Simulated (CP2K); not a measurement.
# Core excitations of 2-formylthiophene, part 3 of 3

Aim: the absorption lines of gas-phase 2-formylthiophene (C K edge), atom by atom, and how they depend on functional, basis and the core-level correction.

CP2K 2026.2; core excitations of 2-formylthiophene by linear-response TDDFT with core-valence separation.

So far. Step 4 (GW2X correction, C K edge): Against PBEh(45%) in aug-cc-pVDZ, the leading lines move by +6.49 eV (C2, to 288.14), +4.97 eV (C3, to 286.60), +5.62 eV (C4, to 286.64), +5.65 eV (C5, to 287.44) and +5.11 eV (C6, to 286.54). Step 5 (Another basis, C K edge): Against PBEh(45%) in aug-cc-pVDZ, the leading lines move by -0.23 eV (C2, to 281.42), -0.23 eV (C3, to 281.40), -0.21 eV (C4, to 280.81), -0.25 eV (C5, to 281.54) and -0.26 eV (C6, to 281.17).

## Step 6: Full TDDFT, C K edge

Level of this step: core excitations by linear-response TDDFT with core-valence separation, all-electron GAPW, PBEh(45%) (CP2K).

Changed: the Tamm–Dancoff approximation dropped. The orbitals of the earlier run with this functional and basis are copied in, so most of the SCF is skipped.

Contents of run.inp:

```
&GLOBAL
  PROJECT mol
  RUN_TYPE ENERGY
  PRINT_LEVEL LOW
  PREFERRED_DIAG_LIBRARY SCALAPACK
&END GLOBAL
&FORCE_EVAL
  &DFT
    BASIS_SET_FILE_NAME EMSL_BASIS_SETS
    POTENTIAL_FILE_NAME POTENTIAL
    AUTO_BASIS RI_XAS MEDIUM
    CHARGE 0
    &MGRID
      CUTOFF 300
      REL_CUTOFF 50
      NGRIDS 5
    &END MGRID
    &QS
      METHOD GAPW
    &END QS
    &POISSON
      PERIODIC NONE
      PSOLVER WAVELET
    &END POISSON
    &SCF
      SCF_GUESS RESTART
      EPS_SCF 1.0E-07
      MAX_SCF 60
    &END SCF
    &XC
      &XC_FUNCTIONAL
        &HYB_GGA_XC_PBEH
          _BETA 0.45
        &END HYB_GGA_XC_PBEH
      &END XC_FUNCTIONAL
      &HF
        FRACTION 0.45
        &MEMORY
          MAX_MEMORY 4800
        &END MEMORY
      &END HF
    &END XC
    &XAS_TDP
      &DONOR_STATES
        DEFINE_EXCITED BY_INDEX
        ATOM_LIST 2 3 4 5 6
        STATE_TYPES 1s 1s 1s 1s 1s
        N_SEARCH 11
        LOCALIZE
      &END DONOR_STATES
      TAMM_DANCOFF F
      N_EXCITED 30
      GRID C 150 200
      &KERNEL
        RI_REGION 3
        &XC_FUNCTIONAL
          &HYB_GGA_XC_PBEH
            _BETA 0.45
          &END HYB_GGA_XC_PBEH
        &END XC_FUNCTIONAL
        &EXACT_EXCHANGE
          FRACTION 0.45
        &END EXACT_EXCHANGE
      &END KERNEL
    &END XAS_TDP
    &LOCALIZE
    &END LOCALIZE
  &END DFT
  &SUBSYS
    &CELL
      ABC 14 14 14
      PERIODIC NONE
    &END CELL
    &TOPOLOGY
      &CENTER_COORDINATES
      &END CENTER_COORDINATES
    &END TOPOLOGY
    &COORD
      O     2.868112    1.047159    0.556888
      C     2.150984    0.165534    0.083989
      C     0.696489    0.170204    0.098831
      C    -0.152006   -0.792734   -0.434070
      C    -1.518285   -0.476189   -0.257932
      C    -1.687797    0.725269    0.406032
      S    -0.201052    1.467576    0.816464
      H     2.595412   -0.732291   -0.411750
      H     0.217948   -1.688250   -0.930778
      H    -2.345491   -1.093448   -0.600798
      H    -2.624315    1.207172    0.673124
    &END COORD
    &KIND O
      BASIS_SET aug-cc-pVDZ
      POTENTIAL ALL
    &END KIND
    &KIND C
      BASIS_SET aug-cc-pVDZ
      POTENTIAL ALL
    &END KIND
    &KIND S
      BASIS_SET aug-cc-pVDZ
      POTENTIAL ALL
    &END KIND
    &KIND H
      BASIS_SET aug-cc-pVDZ
      POTENTIAL ALL
    &END KIND
  &END SUBSYS
&END FORCE_EVAL
```

Started as:

```bash
> OMP_NUM_THREADS=2 cp2k.psmp -i run.inp -o run.out
```

Numbers of over 12 decimals in the logs are rounded to 6 here.

Log:

```text
 [... SCF ...]
 Total energy:                                              -665.967038
 [...]
  # Start of calculations for donor state of type 1s for atom   4 of kind C
    The following localized MO(s) have been associated with the donor state(s)
    based on the overlap with the components of a minimal STO basis:
                                             Spin   MO index     overlap(sum)
                                                1          6          0.97503
[...]
Mulliken population analysis retricted to the associated MO(s) yields:
                                                  Spin  MO index     charge
                                                     1         5      0.981
    Calculations done:
    First singlet XAS excitation energy (eV):                281.626784
  !===========================================================================!
  !     End of TDDFPT driven X-rays absorption spectroscopy calculations      !
  !===========================================================================!
 ENERGY| Total FORCE_EVAL ( QS ) energy [hartree]           -665.967038
```

Wall time 50 s (2 threads of Arm Neoverse V1, shared host); peak memory 2.4 GiB.

Against PBEh(45%) in aug-cc-pVDZ, the leading lines stay where they were.

## Step 7: A changed run, C K edge

In this try the input is made faulty on purpose, to show what that does.

Contents of run.inp:

```
&GLOBAL
  PROJECT mol
  RUN_TYPE ENERGY
  PRINT_LEVEL LOW
  PREFERRED_DIAG_LIBRARY SCALAPACK
&END GLOBAL
&FORCE_EVAL
  &DFT
    BASIS_SET_FILE_NAME EMSL_BASIS_SETS
    POTENTIAL_FILE_NAME POTENTIAL
    AUTO_BASIS RI_XAS MEDIUM
    CHARGE 0
    &MGRID
      CUTOFF 300
      REL_CUTOFF 50
      NGRIDS 5
    &END MGRID
    &QS
      METHOD GAPW
    &END QS
    &POISSON
      PERIODIC NONE
      PSOLVER WAVELET
    &END POISSON
    &SCF
      SCF_GUESS ATOMIC
      EPS_SCF 1.0E-07
      MAX_SCF 60
    &END SCF
    &XC
      &XC_FUNCTIONAL
        &HYB_GGA_XC_PBEH
          _BETA 0.45
        &END HYB_GGA_XC_PBEH
      &END XC_FUNCTIONAL
      &HF
        FRACTION 0.45
        &MEMORY
          MAX_MEMORY 4800
        &END MEMORY
      &END HF
    &END XC
    &XAS_TDP
      &DONOR_STATES
        DEFINE_EXCITED BY_INDEX
        ATOM_LIST 2 3 4 5 6
        STATE_TYPES 1s 1s 1s 1s 1s
        N_SEARCH 11
        LOCALIZE
      &END DONOR_STATES
      TAMM_DANCOFF T
      N_EXCITED 30
      GRID C 150 200
      &KERNEL
        RI_REGION 3
        &XC_FUNCTIONAL
          &HYB_GGA_XC_PBEH
            _BETA 0.45
          &END HYB_GGA_XC_PBEH
        &END XC_FUNCTIONAL
        &EXACT_EXCHANGE
          FRACTION 0.45
        &END EXACT_EXCHANGE
      &END KERNEL
    &END XAS_TDP
    &LOCALIZE
    &END LOCALIZE
  &END DFT
  &SUBSYS
    &CELL
      ABC 14 14 14
      PERIODIC NONE
    &END CELL
    &TOPOLOGY
      &CENTER_COORDINATES
      &END CENTER_COORDINATES
    &END TOPOLOGY
    &COORD
      O     2.868112    1.047159    0.556888
      C     2.150984    0.165534    0.083989
      C     0.696489    0.170204    0.098831
      C    -0.152006   -0.792734   -0.434070
      C    -1.518285   -0.476189   -0.257932
      C    -1.687797    0.725269    0.406032
      S    -0.201052    1.467576    0.816464
      H     2.595412   -0.732291   -0.411750
      H     0.217948   -1.688250   -0.930778
      H    -2.345491   -1.093448   -0.600798
      H    -2.624315    1.207172    0.673124
    &END COORD
    &KIND O
      BASIS_SET 3-21G*
      POTENTIAL ALL
    &END KIND
    &KIND C
      BASIS_SET 3-21G*
      POTENTIAL ALL
    &END KIND
    &KIND S
      BASIS_SET 3-21G*
      POTENTIAL ALL
    &END KIND
    &KIND H
      BASIS_SET 3-21G*
      POTENTIAL ALL
    &END KIND
  &END SUBSYS
&END FORCE_EVAL
```

Log:

```text
 [... SCF ...]
 Total energy:                                              -662.497896
 [...]
  # Start of calculations for donor state of type 1s for atom   4 of kind C
    The following localized MO(s) have been associated with the donor state(s)
    based on the overlap with the components of a minimal STO basis:
                                             Spin   MO index     overlap(sum)
                                                1          6          0.98897
[...]
Mulliken population analysis retricted to the associated MO(s) yields:
                                                  Spin  MO index     charge
                                                     1         5      0.992
    Calculations done:
    First singlet XAS excitation energy (eV):                280.310490
  !===========================================================================!
  !     End of TDDFPT driven X-rays absorption spectroscopy calculations      !
  !===========================================================================!
 ENERGY| Total FORCE_EVAL ( QS ) energy [hartree]           -662.497896
```

The job ended after 52 s (2 threads; peak memory 1.5 GiB).

The input has a fault: the basis is far too small. Against PBEh(45%) in aug-cc-pVDZ, the leading lines move by -1.18 eV (C2, to 280.47), -1.32 eV (C3, to 280.31), -1.29 eV (C4, to 279.73), -1.32 eV (C5, to 280.47) and -1.43 eV (C6, to 280.00); the strength of C2's goes from 0.0605 to 0.0559. The next line of C2 over the strength cut lies 4.67 eV higher, against 4.75.

| atom | energy (eV) | states | strength, one atom |
| --- | --- | --- | --- |
| C2 (bonded to C, O and H) | 280.47 | 1 | 0.0559 |
|  | 285.14 | 1 | 0.0112 |
|  | 286.24 | 1 | 0.0069 |
|  | 286.89 | 1 | 0.0196 |
| C3 (bonded to 2 C and S) | 280.31 | 1 | 0.0285 |
|  | 282.89 | 1 | 0.0369 |
|  | 283.48 | 1 | 0.0212 |
|  | 285.00 | 1 | 0.0050 |
| C4 (bonded to 2 C and H) | 279.73 | 1 | 0.0437 |
|  | 283.27 | 1 | 0.0086 |
|  | 284.20 | 1 | 0.0067 |
|  | 285.20 | 1 | 0.0046 |
| C5 (bonded to 2 C and H) | 280.47 | 1 | 0.0342 |
|  | 281.71 | 1 | 0.0191 |
|  | 284.04 | 1 | 0.0076 |
|  | 284.94 | 1 | 0.0255 |
| C6 (bonded to C, S and H) | 280.00 | 1 | 0.0469 |
|  | 283.30 | 1 | 0.0318 |
|  | 284.02 | 1 | 0.0043 |
|  | 285.50 | 1 | 0.0211 |

## Step 8: The C K edge level by level

| level | exact exchange (%) | C2 (eV) | C3 (eV) | C4 (eV) | C5 (eV) | C6 (eV) |
| --- | --- | --- | --- | --- | --- | --- |
| PBEh(45%) | 45 | 281.65 | 281.63 | 281.02 | 281.79 | 281.43 |
| PBEh(45%) + GW2X | 45 | 288.14 | 286.60 | 286.64 | 287.44 | 286.54 |

Leading lines.

## Step 9: What came out

| Property | Result |
| --- | --- |
| C 1s ionisation energy, PBEh(45%) + GW2X | C2 295.23, C3 292.27, C4 292.62, C5 292.38 and C6 292.64 eV |
| C K edge, leading lines, PBEh(45%) + GW2X | C2 288.14 eV, C3 286.60 eV, C4 286.64 eV, C5 287.44 eV and C6 286.54 eV |

What this shows: At PBEh(45%) + GW2X the leading lines run from C6 (bonded to C, S and H) to C2 (bonded to C, O and H) over 1.60 eV. Not shown: PBE at the C K edge, which gave a spurious low root or one that runs against the share of exact exchange. Lines are vertical, at one geometry, with no vibrational structure. GW2X ionisation energies and lines can be off by 1 to 2 eV either way, and a good line position may hide errors that cancel. These values hold no scalar relativity, about 0.1 eV for C 1s. Rydberg lines, and the discretised continuum above threshold, depend on the basis and the box.

[Banner, clock and machine lines of the logs are left out without a mark of their own.]

[Logs are printed without paths, hosts, clocks, repeated set-up lines and the standing remarks that a program may print on its own settings, such as how far it seeks lower states.]

[Hosts, paths, dates, database ids (printed as entryN), source tags and the programs' standing remarks are cut or masked in the printed files.]
